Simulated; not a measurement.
## Band gap of SrCl2 (fluorite (111) film, 1 layers) from density functionals to GW

Aim: the gap of SrCl2 (fluorite (111) film, 1 layers) at several levels of theory on one structure, with the time that each takes.

Method: density functionals, hybrids and G0W0, plane waves, PAW.

**1. Set-up**

The cell holds 3 atoms: 2 Cl and 1 Sr. Its edges and angles: a = 4.933 Å, b = 4.933 Å, c = 27.100 Å, α = 90.0°, β = 90.0°, γ = 120.0°. It derives from SrCl2. Vacuum lies along c.

As a file:

```cif
data_structure
_symmetry_space_group_name_H-M 'P 1'
_symmetry_Int_Tables_number 1
_cell_length_a 4.9333
_cell_length_b 4.9333
_cell_length_c 27.1000
_cell_angle_alpha 90.000
_cell_angle_beta 90.000
_cell_angle_gamma 120.000
_cell_volume 571.18
loop_
_atom_site_label
_atom_site_type_symbol
_atom_site_fract_x
_atom_site_fract_y
_atom_site_fract_z
_atom_site_occupancy
Cl1 Cl 0.66667 0.33333 0.46411 1
Sr2 Sr 0.00000 0.00000 0.50000 1
Cl3 Cl 0.33333 0.66667 0.53589 1
```

The structure was relaxed with LDA (ions only). The runs that relaxed it are not among those shown. The default PAW set here is soft_2. Its files were made with PBE. The Coulomb interaction is cut off across the vacuum.

**2. LDA on the 6×6×1 mesh**

Levels along a band path and on the mesh show where this functional puts the band edges.

This step: DFT, LDA, plane waves, PAW.

The input, input.yaml:

```yaml
crystal:
  lattice:
    - [4.9332718803, 0.0, 0.0]
    - [-2.4666359402, 4.2723387721, 0.0]
    - [0.0, 0.0, 27.1]
  atoms:
    - { symbol: Cl, position: [0.6666666667, 0.3333333333, 0.4641068307] }
    - { symbol: Sr, position: [0.0, 0.0, 0.5] }
    - { symbol: Cl, position: [0.3333333333, 0.6666666667, 0.5358931693] }
  periodic: [true, true, false]
kpoints:
  mp_grid: { grid: [6, 6, 1] }
  band_path:
    path:
      - [0, 0, 0]
      - [0.5, 0, 0]
      - [0.3333333333333, 0.3333333333333, 0]
      - [0, 0, 0]
    npoints: 10
hamiltonian:
  xc: lda
scf:
  occupations: { method: fermi_dirac, width: 0.02 }
  n_extra_bands: 5
output:
  eigenvalues: true
  forces: true
  stress: true
  write_density: true
  write_potential: true
  elf: true
  volumetric_format: npy
```

On the command line:

```
> dft run input.yaml --threads 4 --pin off --max-ram 17510MiB --backend cpu --events-out ev --progress --plain --runs-dir out
```

Numbers of over 12 decimals in the logs are rounded to 6 here.

Log:

```text
scf.n_extra_bands = 5 over 12 filled bands (N_el = 24.0): the run solves 17 bands
Engine: dft, aarch64-unknown-linux-gnu
Pseudopotentials: kind: paw
Pseudopotential: Cl, paw, valence charge 7, recommended cutoff 420 eV (normal), Cl.paw
Pseudopotential: Sr, paw, valence charge 10, recommended cutoff 420 eV (normal), Sr.paw
Functional definition: SPW92
  exchange = slater_x
  correlation = pw_c
Crystal: 3 atoms, lattice volume = 571.176 Å³
Basis set: ecut = 420 eV, 11149 PW (Γ)
Bands: 17, of which v1, the nominal top of the filled ones, is band 12 counted from 1 (11 counted from 0)
Symmetry: 12 space group operations
Space group: P-3m1 (ITA 164), of the structure as read, at distance tolerance 8.3e-5 Å
k-points: 7 of 36
Non-local potential: Cl, projectors of the file, l = 0: 2, l = 1: 2, l = 2: 2
Non-local potential: Sr, projectors of the file, l = 0: 3, l = 1: 2, l = 2: 2
PAW form: soft (Blöchl's): semilocal exchange-correlation on the pseudo side does not see the compensation charge
PAW frozen core: Cl, regenerated for the run's functional, and the local potential with it (the file was generated under x = pbe(κ = 0.804, μ = 0.219515), c = pbe(β = 0.066725))
PAW frozen core: Sr, regenerated for the run's functional, and the local potential with it (the file was generated under x = pbe(κ = 0.804, μ = 0.219515), c = pbe(β = 0.066725))
PAW one-centre angular grid: Cl, 110 points (default); XC on 64 Gauss nodes
PAW one-centre angular grid: Sr, 110 points (default); XC on 64 Gauss nodes
Initial density: superposition of atomic densities (neutral atoms: chi_scale 0, normalization atom), corrected by the library's trained network
Initial wavefunctions: pseudopotential atomic-orbital guess
Functional: x = slater, c = lda
SCF iter   1: F=—  HF=-5539.173933 eV  |F-HF|=—  |Δ(HF+E_count)|=         —  Δρ=2.22e-3  dr2=2.82e-2  ethr=1.77e-3  ⟨swp⟩=16.9  Hψ=1424  notcnv=0
preconditioner: auto → Resta (q_TF=auto, 1.609 Å⁻¹)  ε∞=1.3  [insulator: Δε(μ)=4.642 eV  Ē_g=13.228 eV  σ=0.020 eV  W_gap=1.00  n_scr=42 (ndim 8)  ℏωp=7.3 eV  f_vac=0.799  D(μ)=0.00/eV (n_scr^D=0)  ε∞_Penn≈1.3  vacuum switching on, ρ_ref=1.3e-2 e/Å³]
SCF iter   2: F=—  HF=-5539.167959 eV  |F-HF|=—  |Δ(HF+E_count)|=   5.97e-3  Δρ=9.85e-4  dr2=2.75e-3  ethr=1.17e-4  ⟨swp⟩=4.7  Hψ=345  notcnv=0  defer=7
SCF iter   3: F=—  HF=-5539.167570 eV  |F-HF|=—  |Δ(HF+E_count)|=   3.89e-4  Δρ=2.95e-4  dr2=3.15e-4  ethr=1.15e-5  ⟨swp⟩=3.3  Hψ=205  notcnv=0  defer=7
SCF iter   4: F=—  HF=-5539.167638 eV  |F-HF|=—  |Δ(HF+E_count)|=   6.72e-5  Δρ=2.92e-5  dr2=4.03e-6  ethr=1.31e-6  ⟨swp⟩=3.1  Hψ=215  notcnv=0  defer=7
SCF iter   5: F=—  HF=-5539.167646 eV  |F-HF|=—  |Δ(HF+E_count)|=   8.43e-6  Δρ=5.95e-6  dr2=2.28e-7  ethr=1.68e-8  ⟨swp⟩=3.0  Hψ=237  notcnv=0  defer=7
SCF iter   6: F=-5539.167646 eV  HF=-5539.167646 eV  |F-HF|=4.50e-9  |Δ(HF+E_count)|=   1.40e-7  Δρ=1.69e-6  dr2=1.15e-8  ethr=4.17e-10  ⟨swp⟩=23.9  Hψ=1376  notcnv=0
SCF 1 converged in 6 iterations: F = -5539.167646 eV  dr2 = 1.15e-8
[...]
NSCF: frozen V_eff on 31 k-points
WARN: The output density's exchange-correlation potential varies sharply where the density is thin. Do not read a vacuum level from v_tot or v_xc, or from such a field of the output density. On a cell that repeats whose density bears no net charge and no dipole along the vacuum's axis use v_es (v_loc + v_h of the components); under efield.dipole_correction with no amplitude use v_es + v_field, which holds any externa [...]
SCF converged after 6 iterations
Free energy (F): -5539.167646 eV
Harris-Foulkes:  -5539.167646 eV  (|F-HF|=4.50e-9)
Internal energy: -5539.167646 eV  (E = F + TS)
E sigma→0 (E₀):  -5539.167646 eV
Fermi energy:    -4.781404 eV
--- Per-component energies (eV) ---
  E_band       = -386.964899
  E_kinetic    = 564.683629
  E_local      = -15354.275360  (includes V_loc(G=0)·N_el)
  E_nonlocal   = 266.096294
  E_hartree    = 7289.758491
  E_xc         = -382.180559
  E_vxc        = -403.134741  (∫ρ·V_xc dr)
  E_paw        = -3847.572219  (= ΣΔE_a)
  E_vpaw       = -39.852779  (= ΣTr[D̂ρ^β])
  E_aug_tail   = 0.000197  (compensation charges beyond the density's cutoff)
  E_ewald      = 5923.646763
  E_core_change = 0.675119  (= ΣΔE_core)
  E_smearing   = -0.000000  (= −TS)
  E_closure    = 0.000000  (closes the sum)
  Σ components = -5539.167646   (vs F -5539.167646, Δ=0.00e0)
--- Forces (eV/Å), atoms counted from 1 ---
  atom   1  Cl    -0.00000000     0.00000000    -0.00033439
  atom   2  Sr    -0.00000000     0.00000000     0.00000000
  atom   3  Cl     0.00000000     0.00000000     0.00033439
  max |Σ_I F_I| component: 2.31e-18 eV/Å
--- 2D stress c σ (N/m, compression-positive) ---
       -2.746924       0.000000       0.000000
        0.000000      -2.746924       0.000000
        0.000000       0.000000       0.000000
  P = ½ c Tr σ = -2.7469 N/m
--- Band table (eV; the first three rows and the last of 7) ---
  k-point 0: bands = [... 8 lower, -8.1079, -7.4512, -7.4009, -7.4009, -2.4296, -0.9473 (-0.9473°), -0.9473 (-0.9473°), -0.7983, ... 1 higher]
  k-point 1: bands = [... 8 lower, -8.2434, -7.4696, -7.4636, -7.3605, -2.0741, -0.9275 (-0.9274°), -0.7887 (-0.7886°), -0.7251, ... 1 higher]
  k-point 2: bands = [... 8 lower, -8.3330, -7.6319, -7.4177, -7.2211, -1.4770, -1.0738 (-1.0738°), -0.4733 (-0.4732°), -0.4251, ... 1 higher]
  k-point 6: bands = [... 8 lower, -8.4487, -7.4010, -7.2839, -7.2839, -1.3144, -0.7137, -0.7137, 0.1459, ... 1 higher]
  ° read free of the cell's end (the report's vacuum.weakly_bound_levels)
```

Run time: 3.8 s. Hardware: 4 threads of Arm Neoverse V1, shared host; peak memory 0.68 GiB.

This step gave:

```yaml
filled_bands: 12
gap: 4.744 eV
valence_top_at: M
conduction_bottom_at: Γ
least_direct_gap: 4.971 eV
cell_height: 27.1 Å
thickness_between_outer_atoms: 1.945 Å
ionisation_potential_top_face: 7.173 eV
electron_affinity_top_face: 2.430 eV
```

Over mesh and path the gap is 4.744 eV, from k = (0.500, 0.000, 0.000) to k = Γ. The least direct gap found is 4.971 eV, at k = Γ. The program's warnings for this run: xc potential rough in thin density.

**3. LDA+SOC on the 6×6×1 mesh**

This run has two-component orbitals with spin-orbit coupling.

This step: DFT, LDA with spin-orbit coupling, plane waves, PAW.

input.yaml, the sections that differ from step 2:

```yaml
kpoints:
  mp_grid: { grid: [6, 6, 1] }
  band_path:
    path: [[0.0, 0.0, 0.0], [0.5, 0.0, 0.0], [0.3333333333, 0.3333333333, 0.0]]
    npoints: 1
scf:
  occupations: { method: fixed }
  n_extra_bands: 10
magnetization:
  noncollinear: true
  spin_orbit: true
output:
  eigenvalues: true
  forces: true
  stress: true
# crystal, hamiltonian: as in step 2
```

Log:

```text
[...]
non-collinear run that drives no moment, with spin-orbit: no starting moment large enough to seed its density (crystal.atoms[].spin), no starting occupations that ask for one, no magnetisation constraint and no magnetic field, so the semilocal B_xc is pinned to zero
Crystal: 3 atoms, lattice volume = 571.176 Å³
Basis set: ecut = 420 eV, 11149 PW (Γ)
Bands: 34, of which v1, the nominal top of the filled ones, is band 24 counted from 1 (23 counted from 0)
Symmetry: 12 space group operations + 12 with time reversal
[...]
k-points: 7 of 36
Projection manifold: j_resolved (fully-relativistic pseudo-atomic orbitals)
[...]
atom   2  Sr    -0.00000000     0.00000000     0.00000000
  atom   3  Cl     0.00000000     0.00000000     0.00026820
  max |Σ_I F_I| component: 4.05e-18 eV/Å
--- 2D stress c σ (N/m, compression-positive) ---
       -2.747443       0.000000       0.000000
        0.000000      -2.747443       0.000000
        0.000000       0.000000       0.000000
  P = ½ c Tr σ = -2.7474 N/m
--- Band table (eV; the first three rows and the last of 7) ---
  k-point 0: bands = [... 20 lower, -7.4016, -7.4016, -7.3497, -7.3497, -2.4292, -2.4292, -0.9522 (-0.9522°), -0.9522 (-0.9522°), ... 6 higher]
  k-point 1: bands = [... 20 lower, -7.4260, -7.4260, -7.3481, -7.3481, -2.0739, -2.0739, -0.9273 (-0.9273°), -0.9273 (-0.9273°), ... 6 higher]
  k-point 2: bands = [... 20 lower, -7.4127, -7.4127, -7.2176, -7.2176, -1.4771, -1.4771, -1.0730 (-1.0729°), -1.0730 (-1.0729°), ... 6 higher]
  k-point 6: bands = [... 20 lower, -7.2955, -7.2955, -7.2612, -7.2612, -1.3142, -1.3142, -0.7196, -0.7196, ... 6 higher]
  ° read free of the cell's end (the report's vacuum.weakly_bound_levels)
[key lines of the parts left out:]
SCF converged after 7 iterations
Magnetization: |M| = 0.0000 μB,  M = (+0.0000, +0.0000, +0.0000) μB
Free energy (F): -5539.774299 eV
Fermi energy:    -7.171076 eV
```

Run time: 16 s. Hardware: 4 threads; peak memory 1.6 GiB.

This step gave:

| Item | Value |
| --- | --- |
| gap | 4.742 eV |
| valence top at | M |
| conduction bottom at | Γ |
| least direct gap | 4.920 eV |
| cell height | 27.1 Å |
| thickness between outer atoms | 1.945 Å |
| ionisation potential (top face) | 7.171 eV |
| electron affinity (top face) | 2.429 eV |

Over mesh and listed points the gap is 4.742 eV, from k = (0.500, 0.000, 0.000) to k = Γ. The least direct gap found is 4.920 eV, at k = Γ. LDA+SOC against LDA: 4.742 − 4.744 = −0.002 eV, with the same mesh, set of files (read in its fully relativistic form for the spin-orbit run) and cutoff, and both edges at the same k points. The spin-orbit run sees mesh and listed points alone, so its gap is an upper bound: the coupling can move an edge off these points, and the change over the zone, its sign included where it is small, is not known.

**4. HSE06 on the 3×3×1 mesh**

HSE06 mixes in a quarter of exact exchange at short range.

This step: DFT, HSE06, plane waves, PAW.

input.yaml: that of step 3 with these lines changed.

```diff
@@ -11,3 +11,3 @@
 kpoints:
-  mp_grid: { grid: [6, 6, 1] }
+  mp_grid: { grid: [3, 3, 1] }
   band_path:
@@ -16,12 +16,7 @@
 hamiltonian:
-  xc: lda
+  xc: hse06
 scf:
   occupations: { method: fixed }
-  n_extra_bands: 10
-magnetization:
-  noncollinear: true
-  spin_orbit: true
+  n_extra_bands: 5
 output:
   eigenvalues: true
-  forces: true
-  stress: true
```

Log:

```text
[...]
davidson cushion auto → on  (no smearing: the cushion is to keep the highest requested band from converging to the state above it; pin scf.eigensolver.cushion to override)
Crystal: 3 atoms, lattice volume = 571.176 Å³
Basis set: ecut = 420 eV, 11149 PW (Γ)
Bands: 17, of which v1, the nominal top of the filled ones, is band 12 counted from 1 (11 counted from 0)
[... 1 set-up line as in the run before ...]
[...]
k-points: 3 of 9
[...]
Internal energy: -5714.398360 eV  (E = F + TS)
E sigma→0 (E₀):  -5714.398360 eV
Fermi energy:    -7.926014 eV
[...]
--- Band table (eV) ---
  k-point 0: bands = [... 8 lower, -8.8518, -8.1585, -8.1109, -8.1109, -1.7040, -0.5006, 0.0520, 0.0520, ... 1 higher]
  k-point 1: bands = [... 8 lower, -9.0778, -8.3323, -8.1212, -7.9260, -0.7394, -0.1727, 0.1616, 0.5663, ... 1 higher]
  k-point 2: bands = [... 8 lower, -9.1967, -8.0996, -7.9889, -7.9889, -0.4961, 0.2250, 0.2250, 1.1434, ... 1 higher]
  the weakly bound empty levels are not read free of the cell's end (exact_exchange)
[key lines of the parts left out:]
Free energy (F): -5714.398360 eV
```

It took 28 s on 4 threads; peak memory 1.1 GiB; 97 s of CPU time.

This step gave:

- gap: 6.174 eV
- valence top at: M
- conduction bottom at: Γ
- least direct gap: 6.407 eV
- ionisation potential (top face): 7.878 eV
- electron affinity (top face): 1.704 eV
- exact-exchange fraction: 0.25

Over mesh and listed points the gap is 6.174 eV, from k = (0.500, 0.000, 0.000) to k = Γ. The least direct gap found is 6.407 eV, at k = Γ. On the 3×3×1 mesh alone the same run gives 6.222 eV, so that mesh misses an edge of HSE06: 6.222 − 6.174 = +0.048 eV. HSE06 against LDA: 6.174 − 4.744 = +1.430 eV. The runs also differ in mesh (6×6×1 and 3×3×1), so how much of this comes from the functional alone is not known.

**5. G0W0@LDA, 3×3×1 mesh, 679 empty bands, screening to 65 eV**

G0W0 replaces the xc potential by a self-energy built once from the orbitals of the start. Levels are corrected in the window of bands that the input names, at points of the mesh.

This step: G0W0 on LDA, plane waves, PAW.

input.yaml: that of step 4 with these lines changed.

```diff
@@ -12,11 +12,12 @@
   mp_grid: { grid: [3, 3, 1] }
-  band_path:
-    path: [[0.0, 0.0, 0.0], [0.5, 0.0, 0.0], [0.3333333333, 0.3333333333, 0.0]]
-    npoints: 1
 hamiltonian:
-  xc: hse06
+  xc: lda
 scf:
   occupations: { method: fixed }
-  n_extra_bands: 5
-output:
-  eigenvalues: true
+  convergence: { dr2_threshold: 1.0e-10 }
+gw:
+  n_empty_bands: 679
+  ecut_chi: 65.0
+  qp_bands: [v2, c2]
+  qp_kpoints: band_edges
+  screening: { model: contour_deformation }
```

Log:

```text
[...]
Crystal: 3 atoms, lattice volume = 571.176 Å³
Basis set: ecut = 420 eV, 11149 PW (Γ)
Bands: 16, of which v1, the nominal top of the filled ones, is band 12 counted from 1 (11 counted from 0)
[... 1 set-up line as in the run before ...]
[...]
k-points: 3 of 9
[...]
1    13     -1.4759    -3.8804    -2.5540    -8.1377  0.8719     0.2608     0.2273  root
     1    14     -1.0726    -5.3372    -2.9935   -10.3661  0.8565     1.0134     0.9628  root
     2    11     -7.2823   -20.3950     2.3662   -16.1863  0.8034    -9.1755    -9.1249  root
     2    12     -7.2823   -20.3950     2.3662   -16.1863  0.8034    -9.1755    -9.1249  root
     2    13     -1.3134    -4.0251    -2.8071    -8.7318  0.8660     0.6318     0.5861  root
     2    14     -0.7125    -5.3995    -3.1182   -10.5733  0.8525     1.3981     1.3431  root
[key lines of the parts left out:]
SCF converged after 9 iterations
Free energy (F): -5539.166584 eV
Fermi energy:    -7.219505 eV
```

Wall time 1.9 min (4 threads); peak memory 4.3 GiB.

This step gave:

| Item | Value |
| --- | --- |
| bands summed | 691 |
| plane waves in the screening matrix | 689 |
| G0W0 gap over the corrected points | 8.098 eV |
| k of the valence top | 0, 0.3333, 0 |
| k of the conduction bottom | 0, 0, 0 |
| starting gap on the mesh | 4.791 eV |
| Z at the valence top | 0.8045 |
| Z at the conduction bottom | 0.8841 |
| least direct G0W0 gap over the corrected points | 8.256 eV |

Over all 3 irreducible mesh points the G0W0 gap is 8.098 eV, from k = (0.000, 0.333, 0.000) to k = Γ. The LDA gap of this run on the mesh is 4.791 eV. The two states that bound the G0W0 gap lie that far apart at the start, so the correction of the gap is 8.098 − 4.791 = +3.307 eV.

**6. All levels together**

Each gap is the least one over the points named; times are wall times on shared hosts, not benchmarks. A G0W0 time includes the run's own self-consistent start. Runs with listed points see these and the mesh alone, so an edge that moves elsewhere is missed. Rows marked * are further runs, not shown as steps, whose inputs differ from the G0W0 step on the same start in the columns given; solver thresholds can differ too.

```tsv
level	mesh	files, cutoff	bands summed, screening	points	gap (eV)	valence top	conduction bottom	least direct gap (eV)	time
LDA	6×6×1	soft_2 PAW, 420 eV	-	mesh and path	4.744	(0.500, 0.000, 0.000)	Γ	4.971	3.8 s
LDA+SOC	6×6×1	soft_2 PAW, 420 eV	-	mesh and listed points	4.742	(0.500, 0.000, 0.000)	Γ	4.920	16 s
HSE06	3×3×1	soft_2 PAW, 420 eV	-	mesh and listed points	6.174	(0.500, 0.000, 0.000)	Γ	6.407	28 s
G0W0@LDA*	3×3×1	soft_2 PAW, 420 eV	292, 36 eV	all 3 irreducible mesh points	7.959	(0.000, 0.333, 0.000)	Γ	8.105	23 s
G0W0@LDA	3×3×1	soft_2 PAW, 420 eV	691, 65 eV	all 3 irreducible mesh points	8.098	(0.000, 0.333, 0.000)	Γ	8.256	1.9 min
```

**7. What came out**

```yaml
lda_over_mesh_and_path: 4.744 eV
lda_soc_over_mesh_and_listed_points: 4.742 eV
hse06_over_mesh_and_listed_points: 6.174 eV
g0w0_lda_691_bands_3x3x1_over_all_3_irreducible_mesh_points: 8.098 eV
known_limits: finite bands, screening cutoff and k mesh; no spin-orbit coupling in G0W0; screening cutoff under 40 eV in some runs
```

**Reading.** The rows run from 4.742 eV (LDA+SOC) to 8.098 eV (G0W0@LDA (691 bands, 3×3×1)). They differ in mesh, bands and screening cutoff of G0W0 and the points over which the gap was sought as well as in level, so only pairs that share these are like for like. LDA+SOC against LDA: 4.742 − 4.744 = −0.002 eV, with the same mesh, set of files (read in its fully relativistic form for the spin-orbit run) and cutoff, and both edges at the same k points. The spin-orbit run sees mesh and listed points alone, so its gap is an upper bound: the coupling can move an edge off these points, and the change over the zone, its sign included where it is small, is not known. G0W0@LDA (691 bands, 3×3×1) moves the gap of its own start on the mesh by 8.098 − 4.791 = +3.307 eV, between the same two levels. Over mesh and path, LDA puts the valence top at k = (0.500, 0.000, 0.000), where no G0W0 correction was computed. The G0W0 gap over the whole zone is therefore not known from this run; at its settings it can only be equal to or under the 8.098 eV found, and no correction is carried over from another point. For the start itself the gap is 4.744 eV over mesh and path and 4.791 eV on the mesh of the G0W0 run, in runs that differ in mesh (6×6×1 and 3×3×1). What spin-orbit coupling does to the G0W0 levels was not computed, so no sum with the G0W0 gap is formed. For G0W0@LDA: from 292 bands and 36 eV to 691 bands and 65 eV the gap moves by 8.098 − 7.959 = +0.139 eV; bands and screening cutoff rise together, so their parts are not told apart. Two runs can't test a law of convergence, so the limit is not known. The G0W0 runs are scalar-relativistic. No pair of G0W0 runs that differ in the mesh alone is shown (3×3×1 is a supercell whose nearest images lie 15 Å apart), so the error from the mesh is not known here. G0W0 is shown with one set of atomic data (soft_2 PAW), so the error from the files is not known here. A screening cutoff under 40 eV is crude: G0W0@LDA with 292 bands at 36 eV.

[Paths, hosts, dates, memory and timing lines, banners, echoed tables and standing remarks are left out of the program output.]

[Logs are printed without paths, hosts, clocks, repeated set-up lines and the standing remarks that a program may print on its own settings, such as how far it seeks lower states.]

[Runs of the session that timed out or met a known fault of the program may be left out.]

[Cells called generated may have been cut or substituted from an entry of the Crystallography Open Database or the Materials Project.]

[Hosts, paths, dates, database ids (printed as entryN), source tags and the programs' standing remarks are cut or masked in the printed files.]
